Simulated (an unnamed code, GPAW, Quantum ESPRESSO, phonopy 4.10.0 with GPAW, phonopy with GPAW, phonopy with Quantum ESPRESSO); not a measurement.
# NaH3Pb (Pm-3m): converging finite-displacement phonons, part 2 of 2

Aim: how the phonons of NaH3Pb (Pm-3m) from displaced cells move with one setting.

Quantum ESPRESSO 7.5; DFT PBE, scalar-relativistic, plane waves, JTH PAW pseudopotentials (first level; the others are named where they enter).

So far, highest optical zone-centre mode (no LO-TO term) (cm⁻¹): step 5 (from forces to phonons, Quantum ESPRESSO PBE (own cell)) 286; step 7 (from forces to phonons, cutoff 800 eV, PBE, phonopy 4.10.0 with GPAW) 288; step 10 (force constants by phonopy, cutoff 200 eV, PBE, phonopy 4.10.0 with GPAW) 332; step 13 (from forces to phonons, cutoff 300 eV, PBE, phonopy 4.10.0 with GPAW) 275; step 16 (force constants by phonopy, cutoff 400 eV, PBE, phonopy 4.10.0 with GPAW) 288.

The structure was built from a prototype and need not be the compound's stable phase.

**17. The two compared: Quantum ESPRESSO PBE JTH PAW 50 (own cell) and GPAW PBE 400 (continued)**

Optical modes, paired by symmetry label. Frequencies side by side, by row:

| q (reciprocal lattice) | mode | Quantum ESPRESSO PBE JTH PAW 50 (own cell) (cm⁻¹) | GPAW PBE 400 (cm⁻¹) |
| --- | --- | --- | --- |
| 0 0 0 | 1 | -677.6 | -720.8 |
| 0 0 0 | 2 | -677.6 | -720.8 |
| 0 0 0 | 3 | -677.6 | -720.8 |
| 0 0 0 | 4 | -120.6 | -118.5 |
| 0 0 0 | 5 | -120.6 | -118.5 |
| 0 0 0 | 6 | -120.6 | -118.5 |
| 0 0 0 | 10 | 130.2 | 145.7 |
| 0 0 0 | 11 | 130.2 | 145.7 |
| 0 0 0 | 12 | 130.2 | 145.7 |
| 0 0 0 | 13 | 285.5 | 287.9 |
| 0 0 0 | 14 | 285.5 | 287.9 |
| 0 0 0 | 15 | 285.5 | 287.9 |

The largest difference on the solved modes is 43.2 cm⁻¹, 6.4 % of the first level's largest frequency in size, on a mode that goes from 678i to 721i cm⁻¹.

**18. Forces on displaced atoms, cutoff 550 eV**

forces.py

```python
import os
import numpy as np
from ase.io import read, write
from gpaw import GPAW, PW, FermiDirac
from glob import glob
from ase.parallel import parprint, world

def calculator(label):
    return GPAW(mode=PW(550), xc='PBE', kpts={'size': (6, 6, 6), 'gamma': True}, occupations=FermiDirac(0.01),
                convergence={'forces': 1e-4, 'density': 1e-7}, maxiter=200, txt=label + '.txt')

forces = []
for name in sorted(glob('POSCAR-*')):
    atoms = read(name, format='vasp')
    atoms.calc = calculator(name.replace('POSCAR', 'disp'))
    forces.append(atoms.get_forces())
    parprint(name, 'energy', round(atoms.get_potential_energy(), 6), 'eV  largest force', round(float(abs(forces[-1]).max()), 5), 'eV/A', flush=True)
if world.rank == 0:
    np.save('forces.npy', np.array(forces))
```

POSCAR

```
Na Pb H 
 1.0000000000000000
     4.4785746000000008    0.0000000000000000    0.0000000000000000
     0.0000000000000000    4.4785746000000008    0.0000000000000000
     0.0000000000000000    0.0000000000000000    4.4785746000000008
 Na  Pb  H  
   1   1   3
Direct
  0.0000000000000000  0.0000000000000000  0.0000000000000000
  0.5000000000000000  0.5000000000000000  0.5000000000000000
  0.5000000000000000  0.5000000000000000  0.0000000000000000
  0.5000000000000000  0.0000000000000000  0.5000000000000000
  0.0000000000000000  0.5000000000000000  0.5000000000000000
```

displace.py

```python
import phonopy
from phonopy.interface.calculator import read_crystal_structure, write_supercells_with_displacements

cell, info = read_crystal_structure('POSCAR', interface_mode='vasp')
ph = phonopy.Phonopy(cell, supercell_matrix=[1, 1, 1], primitive_matrix='P')
ph.generate_displacements(distance=0.02)
write_supercells_with_displacements('vasp', ph.supercell, ph.supercells_with_displacements)
ph.save('phonopy_disp.yaml')
print(len(ph.supercells_with_displacements), 'displaced supercells of', len(ph.supercell), 'atoms')
```

Run with:

```console
> python displace.py
> mpirun -n 4 gpaw python forces.py
```

The largest force components lie between 0.0091 and 0.031 eV/Å.

**19. From forces to phonons, cutoff 550 eV**

phonons.py

```python
import numpy as np
import phonopy

ph = phonopy.load('phonopy_disp.yaml', produce_fc=False, is_nac=False)
f = np.load('forces.npy')
ph.forces = f - f.mean(axis=1, keepdims=True)
ph.produce_force_constants()
ph.symmetrize_force_constants()
ph.run_qpoints([[0, 0, 0]])
print('THz', np.round(ph.qpoints.frequencies[0], 3))
ph.set_irreps([0, 0, 0], degeneracy_tolerance=0.05)
ph.show_irreps()
```

Run with:

```console
> python phonons.py
```

The highest optical mode goes from 286 cm⁻¹ in the first run to 289 cm⁻¹ in the same cell.

**20. Side by side: Quantum ESPRESSO PBE JTH PAW 50 (own cell) and GPAW PBE 550**

Worked out from the results:

```
root-mean-square difference : 25 cm⁻¹
largest difference          : 49.28 cm⁻¹
```

Optical modes, paired by symmetry label. Frequencies side by side, by row:

| q (reciprocal lattice) | mode | Quantum ESPRESSO PBE JTH PAW 50 (own cell) (cm⁻¹) | GPAW PBE 550 (cm⁻¹) |
| --- | --- | --- | --- |
| 0 0 0 | 1 | -677.6 | -726.9 |
| 0 0 0 | 2 | -677.6 | -726.9 |
| 0 0 0 | 3 | -677.6 | -726.9 |
| 0 0 0 | 4 | -120.6 | -119.6 |
| 0 0 0 | 5 | -120.6 | -119.6 |
| 0 0 0 | 6 | -120.6 | -119.6 |
| 0 0 0 | 10 | 130.2 | 138.1 |
| 0 0 0 | 11 | 130.2 | 138.1 |
| 0 0 0 | 12 | 130.2 | 138.1 |
| 0 0 0 | 13 | 285.5 | 288.6 |
| 0 0 0 | 14 | 285.5 | 288.6 |
| 0 0 0 | 15 | 285.5 | 288.6 |

The largest difference on the solved modes is 49.3 cm⁻¹, 7.3 % of the first level's largest frequency in size, on a mode that goes from 678i to 727i cm⁻¹.

**21. The ladder**

Results are set side by side.

Optical modes at the zone centre, no LO-TO term. Levels:

| level | volume (Å³/atom) | highest (cm⁻¹) | median (cm⁻¹) | lowest optical (cm⁻¹) | imaginary modes |
| --- | --- | --- | --- | --- | --- |
| Quantum ESPRESSO PBE JTH PAW 50 (own cell) | 17.97 | 285.5 | 4.8 | -677.6 | 6 |
| GPAW PBE 800 | 17.97 | 287.8 | 7.3 | -728.3 | 6 |
| GPAW PBE 200 | 17.97 | 332.3 | 42.2 | -737.9 | 6 |
| GPAW PBE 300 | 17.97 | 275.4 | -13.9 | -761.6 | 6 |
| GPAW PBE 400 | 17.97 | 287.9 | 13.6 | -720.8 | 6 |
| GPAW PBE 550 | 17.97 | 288.6 | 9.2 | -726.9 | 6 |

The highest mode spans 275.4 to 332.3 cm⁻¹ over the rows.

**22. Results**

```json
{
 "space group after relaxation": "Pm-3m",
 "highest and lowest optical mode, Quantum ESPRESSO PBE JTH PAW 50 (own cell)": "286 and -678 cm⁻¹",
 "highest and lowest optical mode, GPAW PBE 800": "288 and -728 cm⁻¹",
 "highest and lowest optical mode, GPAW PBE 200": "332 and -738 cm⁻¹",
 "highest and lowest optical mode, GPAW PBE 300": "275 and -762 cm⁻¹",
 "highest and lowest optical mode, GPAW PBE 400": "288 and -721 cm⁻¹",
 "highest and lowest optical mode, GPAW PBE 550": "289 and -727 cm⁻¹",
 "highest optical zone-centre mode (no LO-TO term) (first level)": "285.5 cm⁻¹"
}
```

In words: Beside GPAW PBE 800, GPAW PBE 550 holds all modes within the tolerance of 7 cm⁻¹, while GPAW PBE 200 moves one by 197.5 cm⁻¹. Against the plane-wave reference GPAW PBE 800 misses by 3.8 % of its largest frequency in size (root mean square), an offset that the series doesn't resolve (program, basis, potentials). With Quantum ESPRESSO PBE the optical modes of NaH3Pb at the zone centre run from 678i to 286 cm⁻¹, so the structure is a saddle point at this level. Without the LO-TO term the highest polar mode is the transverse one. Every level has imaginary modes at the zone centre, so this structure is a saddle point. All members share one cell. These are harmonic frequencies at zero temperature: anharmonic shifts and linewidths and thermal expansion are left out. Spin-orbit coupling is left out, which can matter for the heavy elements here. The structure is a hypothetical one, built on a prototype.

[Host names and launcher messages were left out of these logs when they were recorded.]

[Logs are printed without paths, hosts, clocks, repeated set-up lines and the standing remarks that a program may print on its own settings, such as how far it seeks lower states.]

[Hosts, paths, dates, database ids (printed as entryN), source tags and the programs' standing remarks are cut or masked in the printed files.]
